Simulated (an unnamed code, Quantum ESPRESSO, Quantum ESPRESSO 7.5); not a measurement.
## Cr(110), 5 layers, one monolayer of F on longbridge sites: vacuum level and surface dipole

Wanted: work functions and the surface dipole of Cr(110), 5 layers, one monolayer of F on longbridge sites at several levels, with their cost.

Main program and level: Quantum ESPRESSO 7.5; plane-wave DFT, PBE, GBRV ultrasoft pseudopotentials (geometry and cross-check by the unnamed code with PAW datasets; geometry under PBE).

Most raw output is cut from this account.

## Step 1: The structure

The cell holds 6 atoms: 5 Cr and 1 F. Its edges and angles: a = 2.494 Å, b = 2.494 Å, c = 27.146 Å, α = 90.0°, β = 90.0°, γ = 70.5°. It derives from Cr. Vacuum lies along c.

This run has no spin polarisation although its electron count is odd. A spin-polarised state was not tried and may lie lower.

## Step 2: Geometry from the unnamed code

A relaxation in the unnamed code fixes the structure of this slab for the runs on it.

File input.yaml:

```yaml
crystal:
  lattice:
    - [2.0364675298, -1.44, 0.0]
    - [2.0364675298, 1.44, 0.0]
    - [0.0, 0.0, 27.1458701193]
  atoms:
    - { symbol: Cr, position: [0.0, 0.0, 0.3057555335] }
    - { symbol: Cr, position: [0.5, 0.5, 0.3807749571] }
    - { symbol: Cr, position: [0.0, 0.0, 0.4557943807] }
    - { symbol: Cr, position: [0.5, 0.5, 0.5308138043] }
    - { symbol: Cr, position: [0.0, 0.0, 0.6058332279] }
    - { symbol: F, position: [0.5, 0.5, 0.6548153237] }
kpoints:
  mp_grid: { grid: [12, 12, 1] }
hamiltonian:
  xc: pbe
scf:
  occupations: { method: fermi_dirac, width: 0.1 }
  convergence: { dr2_threshold: 1.0e-08 }
efield:
  axis: 3
  dipole_correction: true
  ramp_position: 0.97
  ramp_width: 0.04
relax:
  f_tol: 0.01
  constraints: [{ sites: [0, 1, 2] }]
output:
  write_potential: true
  write_density: true
  volumetric_format: npy
```

On the command line:

```
$ dft run input.yaml --threads 4 --pin off --max-ram 8192MiB --backend cpu --events-out ev --progress --plain --runs-dir out
```

Run time: 47 s. Hardware: 4 threads of Arm Neoverse V1, shared host; peak memory 0.65 GiB; 3.1 min of CPU time.

Relaxation path:

```csv
step,energy less that of the first step (eV),largest force component (eV/Å)
1,0.0000,1.2029
2,-0.0368,0.5663
3,-0.0462,0.0157
4,-0.0462,0.0024
```

The atoms that moved most (Å):

```
atom     dx     dy      dz  length
 Cr5  0.000  0.000  -0.098   0.098
 Cr4  0.000  0.000  -0.047   0.047
  F6  0.000  0.000  -0.030   0.030
```

Final coordinates:

```xyz
6
Lattice="2.0365 -1.4400 0.0000 2.0365 1.4400 0.0000 0.0000 0.0000 27.1459" Properties=species:S:1:pos:R:3
Cr    0.0000    0.0000    8.3000
Cr    2.0365    0.0000   10.3365
Cr    0.0000    0.0000   12.3729
Cr    2.0365    0.0000   14.3627
Cr    0.0000    0.0000   16.3478
F     2.0365    0.0000   17.7456
```

The relaxation lowers the energy by 8 meV an atom. Held were the atoms numbered 1, 2 and 3; the forces quoted are those on the free ones.

Read from the output:

| Quantity | Value |
| --- | --- |
| free energy | -17695.1805 eV |
| energy at zero smearing | -17695.0778 eV |
| smearing term TS | 0.2054 eV |
| Fermi energy | 4.148 eV |
| symmetry operations | 4 |
| work function of the upper face | 6.372 eV |
| work function of the lower face | 4.875 eV |
| dipole along the normal | -0.04851 e·Å |

## Step 3: Ground state

A dipole correction (tefield, dipfield, eamp = 0) lets each face keep its own vacuum level; its ramp sits in the vacuum at emaxpos, and symmetry is switched off.

Level of this step: plane-wave DFT, PBE, GBRV ultrasoft pseudopotentials (Quantum ESPRESSO 7.5).

File scf.in:

```
&control
  prefix = 'scf'
  outdir = './out'
  pseudo_dir = './pseudo'
  calculation = 'scf'
  tprnfor = .true.
  tefield = .true.
  dipfield = .true.
/
&system
  ibrav = 0
  nat = 6
  ntyp = 2
  ecutwfc = 40
  ecutrho = 200
  occupations = 'smearing'
  smearing = 'mv'
  degauss = 0.02
  edir = 3
  emaxpos = 0.97
  eopreg = 0.04
  eamp = 0.0
/
&electrons
  conv_thr = 1e-07
  mixing_beta = 0.4
  electron_maxstep = 120
  mixing_mode = 'local-TF'
/
ATOMIC_SPECIES
  Cr  51.9961  cr_pbe_v1.5.uspp.F.UPF
  F   18.9984  f_pbe_v1.4.uspp.F.UPF
CELL_PARAMETERS angstrom
  2.03646752980000 -1.44000000000000 0.00000000000000
  2.03646752980000 1.44000000000000 0.00000000000000
  0.00000000000000 0.00000000000000 27.14587011930000
ATOMIC_POSITIONS crystal
  Cr  0.000000000000 0.000000000000 0.305755533500
  Cr  0.500000000000 0.500000000000 0.380774957100
  Cr  0.000000000000 0.000000000000 0.455794380700
  Cr  0.500000000000 0.500000000000 0.529092858977
  Cr  0.000000000000 0.000000000000 0.602219777158
  F   0.500000000000 0.500000000000 0.653713165676
K_POINTS automatic
  12 12 1 0 0 0
```

On the command line:

```
$ OMP_NUM_THREADS=1 mpirun -n 4 pw.x -nk 4 -in scf.in > scf.out
```

This step gave:

- free energy: -12598.6776 eV
- Fermi energy: 4.153 eV
- dipole along the normal: -0.05009 e·Å

The run needed 90 iterations to bring the estimated error under 1e-07 Ry; the largest force on any atom, held or free, is 0.74 eV/Å.

## Step 4: Potential by pp.x

The vacuum level is read from the electrostatic potential (plot_num = 11), averaged over planes.

File pot.in:

```
&inputpp
  prefix = 'scf'
  outdir = './out'
  filplot = 'pot.dat'
  plot_num = 11
/
```

On the command line:

```
$ OMP_NUM_THREADS=1 mpirun -n 4 pp.x -in pot.in > pot.out
```

Numbers from this step:

```
work function of the upper face                                       : 6.417 eV
slope of the potential above                                          : 1.92e-5 eV/Å
upper vacuum line continued to the top atoms, over the Fermi level    : 6.417 eV
work function of the lower face                                       : 4.872 eV
slope of the potential below                                          : -3.31e-4 eV/Å
lower vacuum line continued to the bottom atoms, over the Fermi level : 4.870 eV
```

The potential energy, planar mean oscillates, so the rows of the table below give means over windows of 2.04 Å about each position, cut where the curve ends. Its maxima inside the range that stand out by 2 % of the span (Å: eV): 9.3: -1.94, 11.3: -2.00, 13.3: -2.43, 15.4: -2.59, 17.2: -5.14, 22.8: 6.42. Its minima: 8.3: -26.1, 10.3: -26.5, 12.3: -26.4, 14.4: -26.7, 16.4: -27.1, 17.6: -9.05.

Electrostatic potential energy of an electron, with the sawtooth; zero at the Fermi level. Table of potential energy, planar mean by z; means over each step:

```
z (Å)  potential energy, planar mean (eV)
 1.02                                4.90
 3.06                                4.87
 5.10                                4.81
 7.14                               -2.52
 9.18                               -12.7
11.22                               -12.8
13.26                               -13.4
15.30                               -13.7
17.34                               -9.88
19.38                                6.11
21.42                                6.42
23.46                                6.42
25.50                                6.40
```

Electrostatic potential energy in the ca plane at fractional y = 0.500, with atoms of Cr and F within 0.2 Å of it. With pseudopotentials it is smooth inside the atoms' cores, unlike the true potential.

Ten even steps from '0' (-90 eV) to '9' (6 eV), each cell a mean:
```
99888899999998888999889999999999999999999999
99866789999998667899999889999999999999999999
98500489999985104899998536999999999999999999
98300289999984002799998304999999999999999999
98400389999985003799998425999999999999999999
98733689999987436899999878999999999999999999
99888899999998888999889999999999999999999999
99988999989999889999889999999999999999999999
```
Columns run along c (16.0 Å, from fractional 0.33 to 0.92 of the cell; values clipped at the 3rd and 97th percentile), rows up along a (2.5 Å). Atoms in or near the plane, at fractional coordinates: Cr at (0.38, 0.50), Cr at (0.53, 0.50), F at (0.65, 0.50).

The vacuum is flat to 0.3 meV/Å, so its level is well defined. Inside the slab the curve depends on the local part of the pseudopotentials; only the vacuum level has a meaning of its own.

## Step 5: Planar and running averages

average.x takes the planar mean and smooths it over a window of one repeat.

File avg.in:

```
1
pot.dat
1.0
533
3
3.8483658930
```

On the command line:

```
$ OMP_NUM_THREADS=1 average.x < avg.in > avg.out
```

Read from the output:

- average.x's running mean inside the slab, on the run's own zero: -8.610 eV
- mean potential by an exact Fourier window inside the slab, on the run's own zero: -8.611 eV

The potential energy (planar mean) oscillates, so the rows of the table below give means over windows of 2.04 Å about each position, cut where the curve ends. Its maxima inside the range that stand out by 2 % of the span (Å: eV): 9.3: -1.89, 11.4: -1.95, 13.4: -2.44, 15.3: -2.57, 17.3: -5.15, 26.1: 6.42. Its minima: 8.3: -26.3, 10.3: -26.6, 12.4: -26.6, 14.4: -26.5, 16.3: -27.3, 17.7: -9.13.

Electrostatic potential energy of an electron, with the sawtooth; zero at the Fermi level; window 2.0365 Å. Table of potential energy by z; means over each step:

| z (Å) | planar mean (eV) | running mean (eV) |
| --- | --- | --- |
| 1.02 | 4.90 | 4.99 |
| 3.06 | 4.87 | 4.87 |
| 5.10 | 4.81 | 4.73 |
| 7.14 | -2.51 | -3.33 |
| 9.18 | -12.7 | -12.6 |
| 11.22 | -12.8 | -12.8 |
| 13.26 | -13.4 | -13.1 |
| 15.30 | -13.7 | -13.5 |
| 17.34 | -9.89 | -8.63 |
| 19.38 | 6.12 | 5.13 |
| 21.42 | 6.42 | 6.42 |
| 23.46 | 6.42 | 6.42 |
| 25.50 | 6.40 | 6.32 |

Where the running mean is not flat inside, average.x's window, rounded to the grid, doesn't match the spacings there.

## Step 6: Density by pp.x

plot_num = 0 writes the valence density.

File rho.in:

```
&inputpp
  prefix = 'scf'
  outdir = './out'
  filplot = 'rho.dat'
  plot_num = 0
/
```

On the command line:

```
$ OMP_NUM_THREADS=1 mpirun -n 4 pp.x -in rho.in > rho.out
```

This step gave:

* electrons by integration: 77.00 e

The valence density, planar mean oscillates, so the rows of the table below give means over windows of 2.04 Å about each position, cut where the curve ends. Its maxima inside the range that stand out by 2 % of the span (Å: e/Å³): 8.4: 2.40, 10.3: 2.39, 12.3: 2.39, 14.4: 2.39, 16.4: 2.45, 17.8: 1.55. Its minima: 9.3: 0.323, 11.3: 0.323, 13.3: 0.340, 15.4: 0.350, 17.1: 0.501.

Mean over planes. The valence density, planar mean by z; means over each step:

```
z (Å)  valence density, planar mean (e/Å³)
 3.06                               1.5e-5
 5.10                              0.00199
 7.14                                0.420
 9.18                                 1.17
11.22                                 1.17
13.26                                 1.23
15.30                                 1.24
17.34                                 1.17
19.38                               0.0306
21.42                               9.2e-6
```

Valence density in the ca plane at fractional y = 0.500, with atoms of Cr and F within 0.2 Å of it. It is the smooth field of the valence electrons, not physical close to the nuclei.

Ten steps, logarithmic in the rise over the least value, from '0' (0 e/Å³) to '9' (13 e/Å³), each cell a mean:
```
22233322232222333222322222100000000000000000
22466422222224564322223454200000000000000000
23699732222236997322224787310000000000000000
24899842222237998432225898410000000000000000
23799732222237998422224897410000000000000000
23577532222235785322223565210000000000000000
22344322222223443222222332100000000000000000
22233222233222332222322111000000000000000000
```
Columns run along c (16.0 Å, from fractional 0.33 to 0.92 of the cell), rows up along a (2.5 Å). Atoms in or near the plane, at fractional coordinates: Cr at (0.38, 0.50), Cr at (0.53, 0.50), F at (0.65, 0.50).

The density integrates to 77.000 electrons, as the 77 of the input ask.

## Step 7: Projections on atomic orbitals

Projections on atomic orbitals tell which layers and orbitals hold the states near the zero of energy.

File pdos.in:

```
&projwfc
  prefix = 'scf'
  outdir = './out'
  filpdos = 'pdos'
  Emin = -3.847
  Emax = 8.153
  DeltaE = 0.1
  ngauss = 0
  degauss = 0.01
/
```

On the command line:

```
$ OMP_NUM_THREADS=1 mpirun -n 4 projwfc.x -in pdos.in > pdos.out
```

Read from the output:

```
spilling of the projection : 0.0177
```

Projected DOS an atom over height of the atomic layer and energy from the Fermi level. Columns are the atomic layers from the bottom up.

Ten even steps from '_' (0.00 states/eV) to '@' (3.79 states/eV), each cell a mean:
```
==++++==@@__
==::::::##__
--......==__
==......::__
++::::::..__
++======--__
======----__
--++++==--__
::::----::__
::--::--::__
..--::--..__
..::----..__
__..::::____
______..__..
__________::
__________::
__________::
________..##
________..++
__________--
__________--
__________..
```
Columns: height of the atomic layer (Å) from 8.3 to 17.7 (not evenly spaced); rows upwards: energy from the Fermi level (eV) from -8 to 0.8.

The atomic orbitals miss 1.8 % of the occupied states; for empty states the projections can miss much more.

## Step 8: Ground state, with startingpot = atomic

A first try, with the settings that serve most slabs.

File esm.try.in:

```
&control
  prefix = 'esm'
  outdir = './out'
  pseudo_dir = './pseudo'
  calculation = 'scf'
  tprnfor = .true.
/
&system
  ibrav = 0
  nat = 6
  ntyp = 2
  ecutwfc = 40
  ecutrho = 200
  occupations = 'smearing'
  smearing = 'mv'
  degauss = 0.02
  assume_isolated = 'esm'
  esm_bc = 'bc1'
/
&electrons
  conv_thr = 1e-07
  mixing_beta = 0.4
  electron_maxstep = 120
  mixing_mode = 'local-TF'
/
ATOMIC_SPECIES
  Cr  51.9961  cr_pbe_v1.5.uspp.F.UPF
  F   18.9984  f_pbe_v1.4.uspp.F.UPF
CELL_PARAMETERS angstrom
  2.03646752980000 -1.44000000000000 0.00000000000000
  2.03646752980000 1.44000000000000 0.00000000000000
  0.00000000000000 0.00000000000000 27.14587011930000
ATOMIC_POSITIONS crystal
  Cr  0.000000000000 0.000000000000 -0.173978816088
  Cr  0.500000000000 0.500000000000 -0.098959392488
  Cr  0.000000000000 0.000000000000 -0.023939968888
  Cr  0.500000000000 0.500000000000 0.049358509389
  Cr  0.000000000000 0.000000000000 0.122485427570
  F   0.500000000000 0.500000000000 0.173978816088
K_POINTS automatic
  12 12 1 0 0 0
```

On the command line:

```
$ OMP_NUM_THREADS=1 mpirun -n 4 pw.x -nk 4 -in esm.try.in > esm.try.out
```

The run ended without convergence. The estimated SCF accuracy went from 3.08e+03 Ry in the first cycle kept to 1.54e-05 Ry at best and 1.54e-05 Ry in the last.

From atomic densities this run did not converge under open boundaries; a start from the density of a periodic run is one way round.

## Step 9: SCF with pw.x

A plain periodic run, loosely converged, makes a sound starting density. Its levels are not used.

esm.pre.in is the input of step 8 with these lines changed:

```diff
@@ -1,3 +1,3 @@
 &control
-  prefix = 'esm'
+  prefix = 'esm.pre'
   outdir = './out'
@@ -16,7 +16,5 @@
   degauss = 0.02
-  assume_isolated = 'esm'
-  esm_bc = 'bc1'
 /
 &electrons
-  conv_thr = 1e-07
+  conv_thr = 1e-05
   mixing_beta = 0.4
```

On the command line:

```
$ OMP_NUM_THREADS=1 mpirun -n 4 pw.x -nk 4 -in esm.pre.in > esm.pre.out
```

Read from the output:

```
free energy  : -12598.6800 eV
Fermi energy : 4.213 eV
```

## Step 10: SCF with pw.x: open boundaries by the effective screening medium

The run with open boundaries is repeated, now from the density of the periodic run.

Open boundaries by another road: assume_isolated = 'esm' with bc1, the slab centred on z = 0.

esm.in is the input of step 9 with these lines changed:

```diff
@@ -1,3 +1,3 @@
 &control
-  prefix = 'esm.pre'
+  prefix = 'esm'
   outdir = './out'
@@ -16,5 +16,7 @@
   degauss = 0.02
+  assume_isolated = 'esm'
+  esm_bc = 'bc1'
 /
 &electrons
-  conv_thr = 1e-05
+  conv_thr = 1e-07
   mixing_beta = 0.4
@@ -22,2 +24,3 @@
   mixing_mode = 'local-TF'
+  startingpot = 'file'
 /
```

On the command line:

```
$ cp -r out/esm.pre.save out/esm.save
$ OMP_NUM_THREADS=1 mpirun -n 4 pw.x -nk 4 -in esm.in > esm.out
```

This step gave:

| Property | Result |
| --- | --- |
| free energy | -12598.6774 eV |
| Fermi energy | -5.648 eV |
| vacuum line at the lower end of the cell, over the Fermi level | 4.894 eV |
| vacuum line at the upper end of the cell, over the Fermi level | 6.401 eV |

The potential energy, planar mean oscillates, so the rows of the table below give means over windows of 2.04 Å about each position, cut where the curve ends. Its maxima inside the range that stand out by 2 % of the span (Å: eV): -3.7: -1.89, -1.7: -1.96, 0.3: -2.41, 2.4: -2.63, 4.2: -5.11. Its minima: -4.8: -26.2, -2.7: -26.5, -0.7: -26.5, 1.4: -26.7, 3.3: -27.1, 4.6: -9.11.

Electrostatic potential energy of an electron; zero at the Fermi level. Potential energy, planar mean against z; means over each step:

| z (Å) | potential energy, planar mean (eV) |
| --- | --- |
| -12.55 | 4.89 |
| -10.51 | 4.89 |
| -8.47 | 4.88 |
| -6.43 | 2.78 |
| -4.39 | -12.6 |
| -2.35 | -12.7 |
| -0.31 | -12.9 |
| 1.73 | -13.2 |
| 3.77 | -14.6 |
| 5.81 | 3.84 |
| 7.85 | 6.40 |
| 9.89 | 6.40 |
| 11.93 | 6.40 |

The vacuum levels are read from the outermost 0.7 Å of the cell on either side.

The run needed 23 iterations to bring the estimated error under 1e-07 Ry; the largest force on any atom, held or free, is 0.74 eV/Å.

The upper level is 6.401 eV against 6.417 eV from the periodic run.

## Step 11: Ground state, with startingpot = atomic

Level of this step: plane-wave DFT, PBE, SSSP efficiency pseudopotentials (Quantum ESPRESSO 7.5).

sssp-pbe.try.in is the input of step 10 with these lines changed:

```diff
@@ -1,3 +1,3 @@
 &control
-  prefix = 'esm'
+  prefix = 'sssp-pbe'
   outdir = './out'
@@ -11,4 +11,4 @@
   ntyp = 2
-  ecutwfc = 40
-  ecutrho = 200
+  ecutwfc = 45
+  ecutrho = 360
   occupations = 'smearing'
@@ -24,3 +24,2 @@
   mixing_mode = 'local-TF'
-  startingpot = 'file'
 /
```

On the command line:

```
$ OMP_NUM_THREADS=1 mpirun -n 4 pw.x -nk 4 -in sssp-pbe.try.in > sssp-pbe.try.out
```

The run ended without convergence. The estimated SCF accuracy went from 3.09e+03 Ry in the first cycle kept to 0.234 Ry at best and 937 Ry in the last.

From atomic densities this run did not converge under open boundaries; a start from the density of a periodic run is one way round.

## Step 12: Self-consistent run

sssp-pbe.pre.in is the input of step 11 with these lines changed:

```diff
@@ -1,3 +1,3 @@
 &control
-  prefix = 'sssp-pbe'
+  prefix = 'sssp-pbe.pre'
   outdir = './out'
@@ -16,7 +16,5 @@
   degauss = 0.02
-  assume_isolated = 'esm'
-  esm_bc = 'bc1'
 /
 &electrons
-  conv_thr = 1e-07
+  conv_thr = 1e-05
   mixing_beta = 0.4
```

On the command line:

```
$ OMP_NUM_THREADS=1 mpirun -n 4 pw.x -nk 4 -in sssp-pbe.pre.in > sssp-pbe.pre.out
```

Numbers from this step:

| Property | Result |
| --- | --- |
| free energy | -12598.6872 eV |
| Fermi energy | 4.208 eV |

(Continued in part 2 of 2.)

[Logs are printed without paths, hosts, clocks, repeated set-up lines and the standing remarks that a program may print on its own settings, such as how far it seeks lower states.]

[Hosts, paths, dates, database ids (printed as entryN), source tags and the programs' standing remarks are cut or masked in the printed files.]

[Maps of the electrostatic potential energy from the unnamed code leave out the sawtooth potential of an applied field or a dipole correction, so their vacuum need not be flat; planar profiles and work functions include it.]
